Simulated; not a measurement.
# SnS2 (1T monolayer): band gap by G0W0 on PBEsol, part 2 of 2

Aim: the quasiparticle gap of SnS2 (1T monolayer), starting from PBEsol.

PBEsol, then G0W0 on it, plane waves, PAW. Known limits of the many-body steps: not at the basis limit; coarse mesh for a sheet; no spin-orbit coupling.

So far. Step 2 (Bands along the symmetry lines): The gap is indirect, with the least direct gap 0.29 eV higher. Step 3 (The quasiparticle correction): The gap on the mesh goes from 1.53 eV to 2.89 eV, a correction of +1.36 eV. Between the two edge states, bare exchange in place of the xc potential would open the gap by 6.11 eV, and correlation takes back 4.75 eV.

## Step 3: The quasiparticle correction (continued)

Level of this step: G0W0 on PBEsol, plane waves, PAW; PAW set soft_1.

Limits: finite bands, cutoff and mesh; coarse mesh for a sheet; no spin-orbit coupling. v1 is the top filled band, c1 the lowest empty one. The levels before and after the correction (eV, zero at the valence-band top of each column):

```csv
,conduction bottom,valence top
Kohn-Sham,1.53,0.00
G0W0,2.89,0.00
```

```csv
,level,occupation,energy (eV)
Kohn-Sham,(0 0.167 0) v2,2,-0.840
Kohn-Sham,(0 0.167 0) v1,2,0.000
Kohn-Sham,(0 0.167 0) c1,0,3.051
Kohn-Sham,(0 0.167 0) c2,0,4.676
Kohn-Sham,(0 -0.5 0) v2,2,-0.594
Kohn-Sham,(0 -0.5 0) v1,2,-0.285
Kohn-Sham,(0 -0.5 0) c1,0,1.526
Kohn-Sham,(0 -0.5 0) c2,0,4.678
G0W0,(0 0.167 0) v2,2,-1.007
G0W0,(0 0.167 0) v1,2,0.000
G0W0,(0 0.167 0) c1,0,4.511
G0W0,(0 0.167 0) c2,0,6.030
G0W0,(0 -0.5 0) v2,2,-0.727
G0W0,(0 -0.5 0) v1,2,-0.318
G0W0,(0 -0.5 0) c1,0,2.887
G0W0,(0 -0.5 0) c2,0,6.030
```

The parts of the quasiparticle energy at the two band edges (eV; QP = start + Σx + Σc − Vxc):

```csv
run,edge,start,Σx,Σc,Vxc,Z,QP
G0W0,valence top,-6.71,-18.28,1.78,-15.94,0.73,-7.27
G0W0,conduction bottom,-5.18,-10.52,-2.97,-14.28,0.77,-4.39
```

The mesh misses an edge: the PBEsol gap is 1.53 eV on it and 1.52 eV over path and its own mesh together. Taking the shift of +1.36 eV as rigid gives 2.88 eV for the zone.

## Step 4: Spin-orbit coupling

The many-body steps leave out spin-orbit coupling, so its effect is taken from a two-component run, with twice the bands.

This step: DFT, PBEsol with spin-orbit coupling, plane waves, PAW; PAW set soft_1.

Input file input.yaml:

```yaml
crystal:
  lattice:
    - [3.6201375168, 0.0, 0.0]
    - [-1.8100687584, 3.1351310548, 0.0]
    - [0.0, 0.0, 29.1]
  atoms:
    - { symbol: Sn, position: [0.0, 0.0, 0.5] }
    - { symbol: S, position: [0.3333333333, 0.6666666667, 0.5508457776] }
    - { symbol: S, position: [0.6666666667, 0.3333333333, 0.4491542224] }
  periodic: [true, true, false]
kpoints:
  mp_grid: { grid: [6, 6, 1] }
  band_path:
    path:
      - [0.0, 0.0, 0.0]
      - [0.5, 0.0, 0.0]
      - [0.3333333333, 0.3333333333, 0.0]
      - [0.15, 0.0, 0.0]
    npoints: 1
hamiltonian:
  xc: pbesol
  pseudopotentials: { kind: paw_fr, paw: { folder: soft_1 }, xc_functional: pbe }
scf:
  occupations: { method: fixed }
  n_extra_bands: 10
magnetization:
  noncollinear: true
  spin_orbit: true
output:
  eigenvalues: true
```

Launch:

```bash
> dft run input.yaml --threads 8 --pin off --max-ram 17510MiB --backend cpu --events-out ev --progress --plain --runs-dir out
```

Numbers of over 12 decimals in the logs are rounded to 6 here.

The program printed:

```text
[...]
non-collinear run that drives no moment, with spin-orbit: no starting moment large enough to seed its density (crystal.atoms[].spin), no starting occupations that ask for one, no magnetisation constraint and no magnetic field, so the semilocal B_xc is pinned to zero
Crystal: 3 atoms, lattice volume = 330.274 Å³
Basis set: ecut = 420 eV, 6337 PW (Γ)
Bands: 36, of which v1, the nominal top of the filled ones, is band 26 counted from 1 (25 counted from 0)
Symmetry: 12 space group operations + 12 with time reversal
[...]
k-points: 7 of 36
Projection manifold: j_resolved (fully-relativistic pseudo-atomic orbitals)
[...]
SCF iter   1: F=—  HF=-7723.432589 eV  |F-HF|=—  |Δ(HF+E_count)|=         —  Δρ=1.74e-2  dr2=1.48e0  dr2_m=0.00e0 (ungated)  ethr=3.10e-3  |M|=0.00e0 ∫|m|=0.00e0 μB  |m|>n=0.0e0 m-floor=0.0e0 τ_xc=0.0e0  β_m=0.30  ⟨swp⟩=8.4  Hψ=759  notcnv=0  defer=40
[...]
SCF iter   9: F=-7722.961753 eV  HF=-7722.961753 eV  |F-HF|=2.92e-8  |Δ(HF+E_count)|=   1.57e-7  Δρ=2.57e-6  dr2=3.06e-8  dr2_m=0.00e0 (ungated)  ethr=3.85e-10  |M|=0.00e0 ∫|m|=0.00e0 μB  |m|>n=0.0e0 m-floor=0.0e0 τ_xc=0.0e0  ⟨swp⟩=2.6  Hψ=415  notcnv=0
SCF 1 converged in 9 iterations: F = -7722.961753 eV  dr2 = 3.06e-8
[...]
SCF converged after 9 iterations
Magnetization: |M| = 0.0000 μB,  M = (+0.0000, +0.0000, +0.0000) μB
Absolute magnetization: 0.0000 μB (∫|m|)
  site 0: m = (+0.0000, +0.0000, +0.0000) μB, |m| = 0.0000 μB  (R = 1.06 Å)
  site 1: m = (+0.0000, +0.0000, +0.0000) μB, |m| = 0.0000 μB  (R = 1.06 Å)
  site 2: m = (+0.0000, +0.0000, +0.0000) μB, |m| = 0.0000 μB  (R = 1.06 Å)
Free energy (F): -7722.961753 eV
[...]
Internal energy: -7722.961753 eV  (E = F + TS)
E sigma→0 (E₀):  -7722.961753 eV
Fermi energy:    -6.704240 eV
[...]
--- Band table (eV; the first three rows and the last of 7) ---
  k-point 0: bands = [... 22 lower, -6.8037, -6.8037, -6.7579, -6.7579, -4.1546, -4.1546, -2.9474, -2.9474, ... 6 higher]
  k-point 1: bands = [... 22 lower, -7.5407, -7.5407, -6.7042, -6.7042, -3.6532, -3.6532, -2.0710, -2.0710, ... 6 higher]
  k-point 2: bands = [... 22 lower, -7.3165, -7.3165, -6.8810, -6.8810, -4.6358, -4.6358, -1.8400, -1.8400, ... 6 higher]
  k-point 6: bands = [... 22 lower, -7.4540, -7.4540, -7.4445, -7.4445, -4.0286, -4.0286, -0.7730, -0.7730, ... 6 higher]
  ° read free of the cell's end (the report's vacuum.weakly_bound_levels)
```

It took 3.9 s on 8 threads of AMD EPYC 7B13 (Zen 3), shared host; peak memory 1.4 GiB.

Numbers from this step:

```yaml
gap: 1.523 eV
valence_top_at: k = (0.150, 0.000, 0.000)
conduction_bottom_at: M
least_direct_gap: 1.815 eV
cell_height: 29.10 Å
thickness_between_outer_atoms: 2.959 Å
ionisation_potential_top_face: 6.698 eV
electron_affinity_top_face: 5.174 eV
```

The gap is that of PBEsol.

With spin-orbit coupling the PBEsol gap goes from 1.520 eV to 1.523 eV, a change of +0.003 eV, read at the same corners and edge points and on the mesh. Added to the G0W0 gap, 2.880 eV (2.887 eV on the mesh, less 0.007 eV for edges off it), it gives 2.884 eV.

## Step 5: Results

- PBEsol gap: 1.52 eV, indirect
- G0W0 gap on the mesh: 2.89 eV, from k = (0.000, 0.167, 0.000) to k = (0.000, -0.500, 0.000)
- G0W0 gap over the zone (rigid shift): 2.88 eV
- with the spin-orbit change: 2.88 eV
- GW settings: 6×6×1 mesh, 487 empty bands, screening to 75 eV, PAW set soft_1 files
- known limits: not at the basis limit; coarse mesh for a sheet

In words: G0W0 changes the gap by +1.36 eV, from 1.53 eV to 2.89 eV on the mesh: the valence edge shifts by −0.57 eV and the conduction edge by +0.79 eV on the run's own scale; in a sheet such absolute shifts are far from their band limit. Z is 0.73 and 0.77 at the edges, as usual for well-defined quasiparticles. The GW step took 62 s, about 51 times the 1.2 s of the PBEsol step. The run is at finite bands, cutoff and mesh; with a second rung (209 bands and 41 eV gave 2.88 eV, 500 bands and 75 eV 2.89 eV), a line in one over the bands estimates the limit at 2.89 eV on this mesh. The mesh in the plane is coarse for a sheet; gap and any exciton binding can still move on denser ones.

[Paths, hosts, dates, memory and timing lines, banners, echoed tables and standing remarks are left out of the program output.]

[Logs are printed without paths, hosts, clocks, repeated set-up lines and the standing remarks that a program may print on its own settings, such as how far it seeks lower states.]

[Runs of the session that timed out or met a known fault of the program may be left out.]

[Cells called generated may have been cut or substituted from an entry of the Crystallography Open Database or the Materials Project.]

[Hosts, paths, dates, database ids (printed as entryN), source tags and the programs' standing remarks are cut or masked in the printed files.]
